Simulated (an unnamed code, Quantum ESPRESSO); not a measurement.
# Mo2CO2 MXene, 1 layer in a field-effect set-up, part 2 of 8

Aim: where the induced charge goes and how the bands change when Mo2CO2 MXene, 1 layer is doped by a gate.

Quantum ESPRESSO 7.5; plane-wave DFT, PBE, GBRV ultrasoft pseudopotentials; geometry by the unnamed code with PAW datasets.

So far: The structure; Relaxation with the unnamed code.

**3. Ground state: neutral sheet, no gate**

The neutral sheet is the reference for densities and bands.

Level of this step: plane-wave DFT, PBE, GBRV ultrasoft pseudopotentials (Quantum ESPRESSO 7.5).

The input, g0.in:

```
&control
  prefix = 'g0'
  outdir = './out'
  pseudo_dir = './pseudo'
  calculation = 'scf'
  tprnfor = .true.
  tefield = .true.
  dipfield = .true.
/
&system
  ibrav = 0
  nat = 5
  ntyp = 3
  ecutwfc = 40
  ecutrho = 200
  occupations = 'smearing'
  smearing = 'fd'
  degauss = 0.004
  edir = 3
  emaxpos = 0.206711
  eopreg = 0.01
  eamp = 0.0
  nbnd = 28
/
&electrons
  conv_thr = 1e-07
  mixing_beta = 0.4
  electron_maxstep = 120
  mixing_mode = 'local-TF'
/
ATOMIC_SPECIES
  O   15.9990  o_pbe_v1.2.uspp.F.UPF
  Mo  95.9500  mo_pbe_v1.uspp.F.UPF
  C   12.0110  c_pbe_v1.2.uspp.F.UPF
CELL_PARAMETERS angstrom
  3.09197531164812 0.00000000000000 -0.00000000000000
  -1.54598765582406 2.67772916776157 -0.00000000000000
  -0.00000000000000 -0.00000000000000 26.51903931870000
ATOMIC_POSITIONS crystal
  O   0.333333333333 0.666666666667 0.415662055325
  Mo  0.666666666667 0.333333333333 0.457851865078
  C   -0.000000000000 -0.000000000000 0.500000000714
  Mo  0.333333333333 0.666666666667 0.542148131529
  O   0.666666666667 0.333333333333 0.584337947354
K_POINTS automatic
  12 12 1 0 0 0
```

Run with:

```sh
> OMP_NUM_THREADS=1 mpirun -n 4 pw.x -nk 4 -in g0.in > g0.out
```

The program printed:

```text
Program PWSCF v.7.5 starts
[citation notice left out]

     Parallel version (MPI & OpenMP), running on       4 processor cores
     Number of MPI processes:                 4
     Threads/MPI process:                     1

     MPI processes distributed on     1 nodes
[...]
Current dimensions of program PWSCF are:
     Max number of different atomic species (ntypx) = 10
     Max number of k-points (npk) =  40000
     Max angular momentum in pseudopotentials (lmaxx) =  4
     Presently no symmetry can be used with electric field

     K-points division:     npool     =       4
     Subspace diagonalization in iterative solution of the eigenvalue problem:
     a serial algorithm will be used

     G-vector sticks info
     --------------------
     sticks:   dense  smooth     PW     G-vecs:    dense   smooth      PW
     Sum         475     379    121                70743    50739   10031

     Using Slab Decomposition

     bravais-lattice index     =            0
     lattice parameter (alat)  =       5.8430  a.u.
     unit-cell volume          =    1481.6890 (a.u.)^3
     number of atoms/cell      =            5
     number of atomic types    =            3
     number of electrons       =        44.00
     number of Kohn-Sham states=           28
     kinetic-energy cutoff     =      40.0000  Ry
     charge density cutoff     =     200.0000  Ry
     scf convergence threshold =      1.0E-07
     mixing beta               =       0.4000
     number of iterations used =            8  local-TF  mixing
     Exchange-correlation= SLA  PW   PBE  PBE
                           (   1   4   3   4   0   0   0)

     celldm(1)=   5.842987  celldm(2)=   0.000000  celldm(3)=   0.000000
     celldm(4)=   0.000000  celldm(5)=   0.000000  celldm(6)=   0.000000

     crystal axes: (cart. coord. in units of alat)
               a(1) = (   1.000000   0.000000  -0.000000 )
               a(2) = (  -0.500000   0.866025  -0.000000 )
               a(3) = (  -0.000000  -0.000000   8.576731 )

     reciprocal axes: (cart. coord. in units 2 pi/alat)
               b(1) = (  1.000000  0.577350  0.000000 )
               b(2) = (  0.000000  1.154701  0.000000 )
               b(3) = (  0.000000  0.000000  0.116595 )

     PseudoPot. # 1 for O  read from file:
     ./pseudo/o_pbe_v1.2.uspp.F.UPF
     Pseudo is Ultrasoft + core correction, Zval =  6.0
     Generated by new atomic code, or converted to UPF format
     Using radial grid of  737 points,  5 beta functions with:
                l(1) =   0
                l(2) =   0
                l(3) =   1
                l(4) =   1
                l(5) =   2
     Q(r) pseudized with  8 coefficients,  rinner =    0.900   0.900   0.900
                                                       0.900   0.900

     PseudoPot. # 2 for Mo read from file:
     ./pseudo/mo_pbe_v1.uspp.F.UPF
     Pseudo is Ultrasoft + core correction, Zval = 14.0
     Generated by new atomic code, or converted to UPF format
     Using radial grid of  889 points,  6 beta functions with:
                l(1) =   0
                l(2) =   0
                l(3) =   1
                l(4) =   1
                l(5) =   2
                l(6) =   2
     Q(r) pseudized with  6 coefficients,  rinner =    1.000   1.000   1.000
                                                       1.000   1.000

     PseudoPot. # 3 for C  read from file:
     ./pseudo/c_pbe_v1.2.uspp.F.UPF
     Pseudo is Ultrasoft + core correction, Zval =  4.0
     Generated by new atomic code, or converted to UPF format
     Using radial grid of  721 points,  4 beta functions with:
                l(1) =   0
                l(2) =   0
                l(3) =   1
                l(4) =   1
     Q(r) pseudized with  8 coefficients,  rinner =    1.100   1.100   1.100

     atomic species   valence    mass     pseudopotential
     O                 6.00    15.99900     O ( 1.00)
     Mo               14.00    95.95000     Mo( 1.00)
     C                 4.00    12.01100     C ( 1.00)

     No symmetry found

   Cartesian axes

     site n.     atom                  positions (alat units)
         1        O      tau(   1) = (  -0.0000000   0.5773503   3.5650215  )
         2        Mo     tau(   2) = (   0.5000000   0.2886751   3.9268721  )
         3        C      tau(   3) = (   0.0000000  -0.0000000   4.2883653  )
         4        Mo     tau(   4) = (  -0.0000000   0.5773503   4.6498585  )
         5        O      tau(   5) = (   0.5000000   0.2886751   5.0117092  )

     number of k points=    74  Fermi-Dirac smearing, width (Ry)=  0.0040
                       cart. coord. in units 2pi/alat
        k(    1) = (   0.0000000   0.0000000   0.0000000), wk =   0.0138889
        k(    2) = (   0.0000000   0.0962250   0.0000000), wk =   0.0277778
        k(    3) = (   0.0000000   0.1924501   0.0000000), wk =   0.0277778
        k(    4) = (   0.0000000   0.2886751   0.0000000), wk =   0.0277778
        k(    5) = (   0.0000000   0.3849002   0.0000000), wk =   0.0277778
        k(    6) = (   0.0000000   0.4811252   0.0000000), wk =   0.0277778
        k(    7) = (   0.0000000  -0.5773503   0.0000000), wk =   0.0138889
        k(    8) = (   0.0833333   0.0481125   0.0000000), wk =   0.0277778
        k(    9) = (   0.0833333   0.1443376   0.0000000), wk =   0.0277778
        k(   10) = (   0.0833333   0.2405626   0.0000000), wk =   0.0277778
[...]
k(   74) = (  -0.5000000  -0.8660254   0.0000000), wk =   0.0138889

     Dense  grid:    70743 G-vectors     FFT dimensions: (  27,  27, 225)

     Smooth grid:    50739 G-vectors     FFT dimensions: (  24,  24, 216)

     Initial potential from superposition of free atoms

     starting charge      43.9978, renormalised to      44.0000

     negative rho (up, down):  5.161E-03 0.000E+00

     Adding external electric field

     Computed dipole along edir(3) :
        Dipole                0.0000 Ry au,          0.0000 Debye
        Dipole field          0.0000 Ry au,

        Potential amp.       -0.0000 Ry
        Total length         49.6126 bohr

     Starting wfcs are   38 randomized atomic wfcs

     Self-consistent Calculation

     iteration #  1     ecut=    40.00 Ry     beta= 0.40
     Davidson diagonalization with overlap
     ethr =  1.00E-02,  avg # of iterations =  2.0

[...]
negative rho (up, down):  5.288E-03 0.000E+00

[...]
Dipole               -0.0569 Ry au,         -0.1446 Debye
[...]
total energy              =    -354.80896583 Ry
     estimated scf accuracy    <       0.00051026 Ry

     iteration # 14     ecut=    40.00 Ry     beta= 0.40
[...]
negative rho (up, down):  6.560E-03 0.000E+00

[...]
Dipole               -0.0334 Ry au,         -0.0849 Debye
[...]
total energy              =    -354.80889040 Ry
     estimated scf accuracy    <       0.00025658 Ry

[...]
iteration # 18     ecut=    40.00 Ry     beta= 0.40
[...]
negative rho (up, down):  6.057E-03 0.000E+00

[...]
Dipole               -0.0061 Ry au,         -0.0156 Debye
[...]
total energy              =    -354.80886448 Ry
     estimated scf accuracy    <       0.00002066 Ry

     iteration # 19     ecut=    40.00 Ry     beta= 0.40
[...]
negative rho (up, down):  5.931E-03 0.000E+00

[...]
Dipole               -0.0053 Ry au,         -0.0134 Debye
[...]
total energy              =    -354.80886328 Ry
     estimated scf accuracy    <       0.00001049 Ry

     iteration # 20     ecut=    40.00 Ry     beta= 0.40
[...]
negative rho (up, down):  5.771E-03 0.000E+00

[...]
Dipole               -0.0045 Ry au,         -0.0115 Debye
[...]
total energy              =    -354.80886096 Ry
     estimated scf accuracy    <       0.00000585 Ry

     iteration # 21     ecut=    40.00 Ry     beta= 0.40
[...]
negative rho (up, down):  5.766E-03 0.000E+00

[...]
Dipole               -0.0043 Ry au,         -0.0110 Debye
[...]
total energy              =    -354.80886037 Ry
     estimated scf accuracy    <       0.00000193 Ry

     iteration # 22     ecut=    40.00 Ry     beta= 0.40
[...]
negative rho (up, down):  5.846E-03 0.000E+00

[...]
Dipole               -0.0029 Ry au,         -0.0074 Debye
[...]
total energy              =    -354.80886020 Ry
     estimated scf accuracy    <       0.00000087 Ry

     iteration # 23     ecut=    40.00 Ry     beta= 0.40
[...]
negative rho (up, down):  5.909E-03 0.000E+00

[...]
Dipole               -0.0009 Ry au,         -0.0023 Debye
[...]
total energy              =    -354.80886000 Ry
     estimated scf accuracy    <       0.00000045 Ry

     iteration # 24     ecut=    40.00 Ry     beta= 0.40
[...]
negative rho (up, down):  5.955E-03 0.000E+00

[...]
Dipole               -0.0001 Ry au,         -0.0002 Debye
[...]
total energy              =    -354.80885999 Ry
     estimated scf accuracy    <       0.00000011 Ry

     iteration # 25     ecut=    40.00 Ry     beta= 0.40
[...]
negative rho (up, down):  5.957E-03 0.000E+00

[...]
Dipole                0.0000 Ry au,          0.0001 Debye
[...]
End of self-consistent calculation

          k = 0.0000 0.0000 0.0000 (  6311 PWs)   bands (ev):

   -63.4327 -63.3257 -37.8279 -37.2717 -37.2717 -37.2281 -37.1767 -37.1767
   -19.8081 -19.6433 -13.4794  -8.6433  -7.7408  -7.7408  -5.9805  -5.9805
    -5.5463  -3.2469  -3.1991  -3.1991  -3.1240  -3.1240  -1.4587  -0.5802
    -0.5802   0.9952   1.0621   1.0621

          k = 0.0000 0.0962 0.0000 (  6285 PWs)   bands (ev):

   -63.4273 -63.3235 -37.8162 -37.3372 -37.2850 -37.2130 -37.1994 -37.1796
   -19.7633 -19.6190 -13.4987  -8.5241  -7.7173  -7.6495  -6.1785  -5.9322
    -5.4016  -4.0919  -3.8865  -3.1388  -2.6844  -2.4367  -1.4101  -0.4866
    -0.4326   0.9908   1.0958   1.0961

          k = 0.0000 0.1925 0.0000 (  6294 PWs)   bands (ev):

   -63.4122 -63.3177 -37.7866 -37.4601 -37.3192 -37.2973 -37.1897 -37.1877
   -19.6520 -19.5581 -13.5210  -8.2145  -7.6157  -7.4161  -6.5378  -5.8419
    -5.1632  -5.0490  -4.4099  -3.2855  -2.6798  -1.9084  -1.0019  -0.2216
    -0.1300   0.9272   1.1501   1.4552

          k = 0.0000 0.2887 0.0000 (  6304 PWs)   bands (ev):

   -63.3907 -63.3107 -37.7606 -37.6045 -37.3955 -37.3627 -37.2063 -37.1923
   -19.5270 -19.4883 -13.4745  -7.9630  -7.4114  -7.1763  -6.7495  -5.9286
    -5.8030  -4.8663  -4.5652  -3.7003  -2.8238  -1.5408  -0.4584  -0.1110
     0.3765   0.9061   1.1938   2.2108

          k = 0.0000 0.3849 0.0000 (  6346 PWs)   bands (ev):

   -63.3675 -63.3054 -37.7922 -37.7188 -37.4461 -37.4038 -37.2248 -37.2112
   -19.4426 -19.4257 -13.3256  -8.2031  -7.2503  -7.1056  -6.6603  -5.9652
    -5.7341  -5.1374  -4.4040  -3.7788  -3.0213  -1.1506  -0.3217   0.2302
     0.5507   0.7944   1.4227   3.2434

          k = 0.0000 0.4811 0.0000 (  6356 PWs)   bands (ev):

   -63.3481 -63.3038 -37.8734 -37.7771 -37.4340 -37.4330 -37.2392 -37.2380
   -19.4178 -19.3729 -13.1348  -8.6801  -7.1664  -7.1331  -6.3854  -5.7449
    -5.6281  -5.4820  -4.1418  -3.6728  -3.0966  -0.7655  -0.4845   0.4045
     0.5073   0.7556   1.7250   3.9594

[...]
the Fermi energy is    -0.9013 ev

!    total energy              =    -354.80886001 Ry
     estimated scf accuracy    <          3.4E-09 Ry
     smearing contrib. (-TS)   =      -0.00143536 Ry
     internal energy E=F+TS    =    -354.80742465 Ry

     The total energy is F=E-TS. E is the sum of the following terms:
     one-electron contribution =   -4445.12255650 Ry
     hartree contribution      =    2221.34285629 Ry
     xc contribution           =     -56.84333350 Ry
     ewald contribution        =    1925.81560906 Ry
     electric field correction =       0.00000000 Ry

     convergence has been achieved in  25 iterations

     negative rho (up, down):  5.957E-03 0.000E+00

     Forces acting on atoms (cartesian axes, Ry/au):

     atom    1 type  1   force =    -0.00000003    0.00000004    0.00018202
     atom    2 type  2   force =    -0.00000001    0.00000004    0.00067339
     atom    3 type  3   force =     0.00000004   -0.00000006    0.00000204
     atom    4 type  2   force =    -0.00000002   -0.00000002   -0.00066108
     atom    5 type  1   force =     0.00000002    0.00000000   -0.00019637

     Total force =     0.000981     Total SCF correction =     0.000169
     SCF correction compared to forces is large: reduce conv_thr to get better values

[...]
=------------------------------------------------------------------------------=
   JOB DONE.
=------------------------------------------------------------------------------=
```

This step gave:

- free energy: -4827.4205 eV
- energy at zero smearing: -4827.4107 eV
- Fermi energy: -0.9013 eV
- dipole along the normal: 2.08e-5 e·Å
- valence top, on the run's zero: -0.5939 eV
- conduction bottom, on the run's zero: -1.459 eV

By band count these two levels touch or overlap: there is no gap, and they are no band edges.

The run needed 25 iterations to bring the estimated error under 1e-07 Ry.

**4. Valence density**

The density shows how far the electrons spill into the vacuum.

The input, g0.rho.in:

```
&inputpp
  prefix = 'g0'
  outdir = './out'
  filplot = 'g0.rho.dat'
  plot_num = 0
/
```

Run with:

```sh
> OMP_NUM_THREADS=1 mpirun -n 4 pp.x -in g0.rho.in > g0.rho.out
```

The program printed:

```text
[banner, memory and clock lines left out]
Program POST-PROC v.7.5 starts

          URL

     ./out/g0.save/

     IMPORTANT: XC functional enforced from input :
     Exchange-correlation= PBE
                           (   1   4   3   4   0   0   0)
     Any further DFT definition will be discarded
     Please, verify this is what you really want

     negative rho (up, down):  5.957E-03 0.000E+00

     Adding external electric field

     Computed dipole along edir(3) :
        Dipole                0.0000 Ry au,          0.0001 Debye
        Dipole field          0.0000 Ry au,

        Potential amp.       -0.0000 Ry
        Total length         49.6126 bohr

     Calling punch_plot, plot_num =   0
     Writing data to file  g0.rho.dat
     Message from routine chdens:
     namelist plot not found or invalid, exiting
```

This step gave:

```
electrons by integration : 44.00 e
```

The valence density, planar mean oscillates, so the rows of the table below give means over windows of 1.18 Å about each position, cut where the curve ends. Its maxima inside the range that stand out by 2 % of the span (Å: e/Å³): 11.1: 0.908, 12.3: 1.30, 14.3: 1.30, 15.4: 0.908. Its minima: 11.4: 0.814, 13.2: 0.655, 15.1: 0.814.

Mean over planes. The valence density, planar mean by z; means over each step:

```tsv
z (Å)	valence density, planar mean (e/Å³)
7.67	2.2e-5
8.85	0.00130
10.03	0.109
11.21	0.857
12.39	1.13
13.57	0.838
14.75	1.09
15.93	0.467
17.11	0.0103
18.29	1.5e-4
19.47	3.1e-6
```

Valence density in the ca plane at fractional y = 0.333, with atoms of Mo and O within 0.2 Å of it. It is the smooth field of the valence electrons, not physical close to the nuclei.

Values in e/Å³, 5 rows by 16 columns, each cell a mean:
```
0.0 0.0 0.0 0.0 0.0 0.0 0.3 3.1 1.0 0.3 1.1 1.0 0.0 0.0 0.0 0.0
0.0 0.0 0.0 0.0 0.0 0.0 0.6 3.8 2.2 0.2 3.2 3.3 0.1 0.0 0.0 0.0
0.0 0.0 0.0 0.0 0.0 0.0 0.3 3.1 1.0 0.3 1.1 1.0 0.0 0.0 0.0 0.0
0.0 0.0 0.0 0.0 0.0 0.1 0.3 0.4 0.5 0.7 0.4 0.1 0.0 0.0 0.0 0.0
0.0 0.0 0.0 0.0 0.0 0.1 0.3 0.4 0.5 0.7 0.4 0.1 0.0 0.0 0.0 0.0
```
Columns run along c (16.0 Å, from fractional 0.18 to 0.78 of the cell), rows up along a (3.1 Å). Atoms in or near the plane, at fractional coordinates: Mo at (0.46, 0.67), O at (0.58, 0.67).

**5. Potential by pp.x**

The neutral sheet's potential is written as the reference.

The input, g0.pot.in:

```
&inputpp
  prefix = 'g0'
  outdir = './out'
  filplot = 'g0.pot.dat'
  plot_num = 11
/
```

Run with:

```sh
> OMP_NUM_THREADS=1 mpirun -n 4 pp.x -in g0.pot.in > g0.pot.out
```

[end of part 2 of 8]

[Logs are printed without paths, hosts, clocks, repeated set-up lines and the standing remarks that a program may print on its own settings, such as how far it seeks lower states.]

[Hosts, paths, dates, database ids (printed as entryN), source tags and the programs' standing remarks are cut or masked in the printed files.]

[Maps of the electrostatic potential energy from the unnamed code leave out the sawtooth potential of an applied field or a dipole correction, so their vacuum need not be flat; planar profiles and work functions include it.]
